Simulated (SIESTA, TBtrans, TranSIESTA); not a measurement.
# Green-function transport: 13 atomic layers of ZnS(001), S-terminated, between Fe(100) leads, part 3 of 3

How much does the conductance of 13 atomic layers of ZnS(001), S-terminated, between Fe(100) leads change when one lead's moments are turned? The current runs along the third cell vector; the first and last atoms are layers of the leads.

SIESTA 5.4.2, TranSIESTA 5.4.2 and TBtrans 5.4.2; PBE, numerical atomic orbitals (SZP), PseudoDojo norm-conserving files converted to PSML; Green functions with half-infinite leads (the session's first sound run).

So far, conductance (G₀): step 4 (T(E) at 0 V, case parallel) 1.9e-5.

### 6. Self-consistent junction, 0 V, case antiparallel

This step: PBE, numerical atomic orbitals (SZP), PseudoDojo norm-conserving files converted to PSML; open system by non-equilibrium Green functions (TranSIESTA 5.4.2).

System of this step: 13 atomic layers of ZnS(001), S-terminated, between Fe(100) leads, antiparallel. The cell holds 47 atoms: 34 Fe, 7 S and 6 Zn. Cell: a = 4.002 Å, b = 4.002 Å, c = 41.250 Å, α = 90.0°, β = 90.0°, γ = 90.0°. Regions: left electrode layer, 12 atoms (12 Fe); scattering region, 23 atoms (10 Fe, 7 S and 6 Zn); right electrode layer, 12 atoms (12 Fe). The structure's axis is c.

Changed here: antiparallel.

File DEV.fdf:

```
SystemLabel DEV
NumberOfAtoms 47
NumberOfSpecies 3
%block ChemicalSpeciesLabel
  1 26 Fe
  2 16 S
  3 30 Zn
%endblock ChemicalSpeciesLabel
LatticeConstant 1.0 Ang
%block LatticeVectors
  4.002224 0.000000 0.000000
  0.000000 4.002224 0.000000
  0.000000 0.000000 41.250048
%endblock LatticeVectors
AtomicCoordinatesFormat Ang
%block AtomicCoordinatesAndAtomicSpecies
  0.000000 0.000000 0.707500 1
  2.001112 2.001112 0.707500 1
  2.001112 0.000000 2.122500 1
  0.000000 2.001112 2.122500 1
  0.000000 0.000000 3.537500 1
  2.001112 2.001112 3.537500 1
  2.001112 0.000000 4.952500 1
  0.000000 2.001112 4.952500 1
  0.000000 0.000000 6.367500 1
  2.001112 2.001112 6.367500 1
  2.001112 0.000000 7.782500 1
  0.000000 2.001112 7.782500 1
  0.000000 0.000000 9.197500 1
  2.001112 2.001112 9.197500 1
  2.001112 0.000000 10.612500 1
  0.000000 2.001112 10.612500 1
  0.000000 0.000000 12.026024 2
  2.001112 0.000000 13.341274 3
  2.001112 2.001112 14.656524 2
  0.000000 2.001112 15.971774 3
  0.000000 0.000000 17.287024 2
  2.001112 0.000000 18.602274 3
  2.001112 2.001112 19.917524 2
  0.000000 2.001112 21.232774 3
  0.000000 0.000000 22.548024 2
  2.001112 0.000000 23.863274 3
  2.001112 2.001112 25.178524 2
  0.000000 2.001112 26.493774 3
  0.000000 0.000000 27.809024 2
  2.001112 0.000000 29.222548 1
  0.000000 2.001112 29.222548 1
  0.000000 0.000000 30.637548 1
  2.001112 2.001112 30.637548 1
  2.001112 0.000000 32.052548 1
  0.000000 2.001112 32.052548 1
  0.000000 0.000000 33.467548 1
  2.001112 2.001112 33.467548 1
  2.001112 0.000000 34.882548 1
  0.000000 2.001112 34.882548 1
  0.000000 0.000000 36.297548 1
  2.001112 2.001112 36.297548 1
  2.001112 0.000000 37.712548 1
  0.000000 2.001112 37.712548 1
  0.000000 0.000000 39.127548 1
  2.001112 2.001112 39.127548 1
  2.001112 0.000000 40.542548 1
  0.000000 2.001112 40.542548 1
%endblock AtomicCoordinatesAndAtomicSpecies
%block DM.InitSpin
  1 2.50
  2 2.50
  3 2.50
  4 2.50
  5 2.50
  6 2.50
  7 2.50
  8 2.50
  9 2.50
  10 2.50
  11 2.50
  12 2.50
  13 2.50
  14 2.50
  15 2.50
  16 2.50
  30 -2.50
  31 -2.50
  32 -2.50
  33 -2.50
  34 -2.50
  35 -2.50
  36 -2.50
  37 -2.50
  38 -2.50
  39 -2.50
  40 -2.50
  41 -2.50
  42 -2.50
  43 -2.50
  44 -2.50
  45 -2.50
  46 -2.50
  47 -2.50
%endblock DM.InitSpin
XC.Functional GGA
XC.Authors PBE
PAO.BasisSize SZP
PAO.EnergyShift 0.01 Ry
PAO.SplitNorm 0.15
Mesh.Cutoff 300 Ry
ElectronicTemperature 300 K
Spin polarized
MaxSCFIterations 200
SCF.MustConverge true
SCF.DM.Tolerance 0.002
SCF.H.Tolerance 0.03 eV
TS.SCF.DM.Tolerance 0.0001
TS.SCF.H.Tolerance 2.205e-04 Ry
SCF.Mixer.Method Pulay
SCF.Mixer.Weight 0.05
SCF.Mixer.History 10
WriteMullikenPop 1
%block kgrid.MonkhorstPack
  6 0 0 0.0
  0 6 0 0.0
  0 0 2 0.0
%endblock kgrid.MonkhorstPack
%block TS.Elecs
  Left
  Right
%endblock TS.Elecs
%block TS.Elec.Left
  HS ELEC.TSHS
  DM-init bulk
  chemical-potential Left
  semi-inf-direction -A3
  electrode-position 1
  bulk true
  Eta 0.0001 eV
  Out-of-core true
  tbt.Out-of-core false
%endblock TS.Elec.Left
%block TS.Elec.Right
  HS ELECR.TSHS
  DM-init bulk
  chemical-potential Right
  semi-inf-direction +A3
  electrode-position end -1
  bulk true
  Eta 0.0001 eV
  Out-of-core true
  tbt.Out-of-core false
%endblock TS.Elec.Right
%block TS.ChemPots
  Left
  Right
%endblock TS.ChemPots
%block TS.ChemPot.Left
  mu V/2
  contour.eq
    begin
      C-Left
      T-Left
    end
%endblock TS.ChemPot.Left
%block TS.Contour.C-Left
  part circle
  from -150.0 eV + V/2 to -10 kT + V/2
  points 40
  method g-legendre
%endblock TS.Contour.C-Left
%block TS.Contour.T-Left
  part tail
  from prev to inf
  points 10
  method g-fermi
%endblock TS.Contour.T-Left
%block TS.ChemPot.Right
  mu -V/2
  contour.eq
    begin
      C-Right
      T-Right
    end
%endblock TS.ChemPot.Right
%block TS.Contour.C-Right
  part circle
  from -150.0 eV - V/2 to -10 kT - V/2
  points 40
  method g-legendre
%endblock TS.Contour.C-Right
%block TS.Contour.T-Right
  part tail
  from prev to inf
  points 10
  method g-fermi
%endblock TS.Contour.T-Right
TS.Elecs.Neglect.Principal true
TS.Contours.Eq.Pole 2.5 eV
%block TS.Contours.nEq
  neq
%endblock TS.Contours.nEq
%block TS.Contour.nEq.neq
  part line
  from -|V|/2 - 5 kT to |V|/2 + 5 kT
  delta 0.02 eV
  method mid-rule
%endblock TS.Contour.nEq.neq
Diag.ParallelOverK true
SaveElectrostaticPotential true
DM.UseSaveDM true
SolutionMethod transiesta
TS.Voltage 0 eV
TS.SCF.dQ.Converge false
TS.Contours.nEq.Eta 0.005 eV
```

Launch:

```
OMP_NUM_THREADS=1 mpirun -n 4 siesta DEV.fdf > antiparallel.scf0.out
```

Elapsed: 53 min, on 4 MPI ranks of Arm Neoverse V1, shared host; peak memory 1.4 GiB.

Numbers from this step:

- orbitals: 583
- excess charge of the open region: 0.0629 e

Mulliken moment by element, in μB:

| element | atoms | mean | spread (r.m.s.) | least | largest |
| --- | --- | --- | --- | --- | --- |
| Fe | 34 | -0.13 | 2.26 | -2.78 | 2.79 |
| S | 7 | 0.00 | 0.02 | -0.03 | 0.03 |
| Zn | 6 | 0.00 | 0.00 | 0.00 | 0.00 |

The atoms farthest from the mean of their element:

| atom | x, y, z (Å) | Mulliken moment (μB) |
| --- | --- | --- |
| Fe16 | 0.00, 2.00, 10.61 | 2.79 |
| Fe15 | 2.00, 0.00, 10.61 | 2.61 |
| Fe30 | 2.00, 0.00, 29.22 | -2.78 |
| Fe14 | 2.00, 2.00, 9.20 | 2.52 |
| Fe13 | 0.00, 0.00, 9.20 | 2.41 |
| Fe31 | 0.00, 2.00, 29.22 | -2.60 |
| Fe11 | 2.00, 0.00, 7.78 | 2.19 |
| Fe12 | 0.00, 2.00, 7.78 | 2.19 |

The open region is not held to a fixed charge; it ends 0.063 electron over neutrality, which can shift levels.

### 7. Transmission at zero bias, case antiparallel

This step: PBE, numerical atomic orbitals (SZP), PseudoDojo norm-conserving files converted to PSML; open system by non-equilibrium Green functions (TBtrans 5.4.2).

File TBT.fdf:

```
TS.Voltage 0 eV
%block TBT.k
  8 0 0 0.0
  0 8 0 0.0
  0 0 1 0.0
%endblock TBT.k
%block TBT.Contour.line
  from -1.02 eV to 1.02 eV
  delta 0.04 eV
  method mid-rule
%endblock TBT.Contour.line
TBT.T.Bulk true
TBT.DOS.Gf true
TBT.T.Eig 3
TBT.Elecs.Eta 0.0001 eV
%include DEV.fdf
```

Launch:

```
OMP_NUM_THREADS=1 mpirun -n 4 tbtrans TBT.fdf > antiparallel.tbt0.out
```

Elapsed: 5.6 min, on 4 MPI ranks; peak memory 0.27 GiB.

Numbers from this step:

| Property | Result |
| --- | --- |
| transmission of spin up | 5.20e-6 |
| transmission of spin down | 6.03e-6 |
| conductance | 5.12e-6 G₀ |
| conductance per area | 2.48e9 S/m² |

Each spin. The transmission by energy, zero at the Fermi level:

| energy (eV) | up | down |
| --- | --- | --- |
| -1.000 | 9.3e-6 | 7.8e-6 |
| -0.960 | 2.6e-5 | 8.6e-6 |
| -0.920 | 8.3e-6 | 9.3e-6 |
| -0.800 | 9.2e-6 | 1.0e-5 |
| -0.720 | 8.5e-6 | 8.5e-6 |
| -0.600 | 6.6e-6 | 6.7e-6 |
| -0.520 | 5.3e-6 | 5.7e-6 |
| -0.440 | 6.8e-6 | 6.4e-6 |
| -0.320 | 8.3e-6 | 6.8e-6 |
| -0.240 | 9.7e-6 | 7.2e-6 |
| -0.160 | 4.6e-6 | 3.8e-6 |
| -0.120 | 3.5e-5 | 2.0e-5 |
| -0.040 | 3.2e-6 | 3.1e-6 |
| 0.000 | 5.2e-6 | 6.0e-6 |
| 0.040 | 5.2e-6 | 5.3e-6 |
| 0.160 | 5.7e-6 | 5.7e-6 |
| 0.200 | 1.2e-4 | 1.1e-4 |
| 0.240 | 1.3e-5 | 1.4e-5 |
| 0.320 | 3.9e-5 | 4.3e-5 |
| 0.360 | 1.1e-4 | 9.5e-5 |
| 0.440 | 2.6e-5 | 2.6e-5 |
| 0.520 | 9.0e-6 | 9.8e-6 |
| 0.600 | 4.5e-6 | 5.0e-6 |
| 0.720 | 7.4e-6 | 7.3e-6 |
| 0.800 | 5.8e-6 | 5.7e-6 |
| 0.920 | 1.5e-5 | 1.6e-5 |
| 1.000 | 2.4e-5 | 2.5e-5 |

The conductance is 5.1e-6 G0, 0.27 times that of the case parallel. The largest eigenchannels at the Fermi level pass 5.9e-6, 5.0e-6 and 1.4e-7 (means over the transverse mesh). Per area that is a resistance of 403 Ω µm².

### 8. Magnetoresistance

This step: magnetoresistance from the two alignments (SIESTA post-processed).

The two alignments give the magnetoresistance, (G parallel − G antiparallel) / G antiparallel.

This step gave:

```
conductance, parallel     : 1.88e-5 G₀
conductance, antiparallel : 5.12e-6 G₀
magnetoresistance         : 266.0 %
```

### 9. What came out

- conductance, parallel: 1.9e-5 G₀
- conductance, antiparallel: 5.1e-6 G₀
- magnetoresistance: 266 %

In words: Turning one lead's moments takes the conductance from 1.9e-5 to 5.1e-6 G0, a magnetoresistance of (1.88e-5 − 5.12e-6) / 5.12e-6 = 266 %. In the case parallel the junction passes 6.8e-4 % of what the lead's channels allow, which is tunnelling. A band edge or a sharp feature lies within a few thermal energies of the Fermi level, so the conductance differs from T(E_F), and it and the thermopower move with small shifts of the levels. Its spin polarisation (up − down)/(up + down) at the Fermi level is -63 %, and it runs from -65 to 58 % within 0.08 eV. The geometry stands as built, unrelaxed; at zero bias the first case bears forces up to 0.84 eV/Å on atoms away from the electrode layers. In the case parallel T(E), summed over spins, doesn't run one way near the Fermi level; it lies from 1.8e-5 to 6.6e-5 within 0.08 eV. The transverse mesh and the energy step were not refined, so the conductance is not shown to be converged. TranSIESTA warns that the electrodes have fewer than the 20 k-points along the current that it recommends. The barrier is strained to the lead's lattice, with one termination and registry; semilocal functionals give it too small a gap. Moments are collinear throughout. Of the session's 8 records, 1 is not shown: repeated electrode runs and relaxations, cycles of the same form as earlier ones, some side tests of settings, or summaries that rest on unsound runs.

[Logs are printed without paths, hosts, clocks, repeated set-up lines and the standing remarks that a program may print on its own settings, such as how far it seeks lower states.]

[Hosts, paths, dates, database ids (printed as entryN), source tags and the programs' standing remarks are cut or masked in the printed files.]
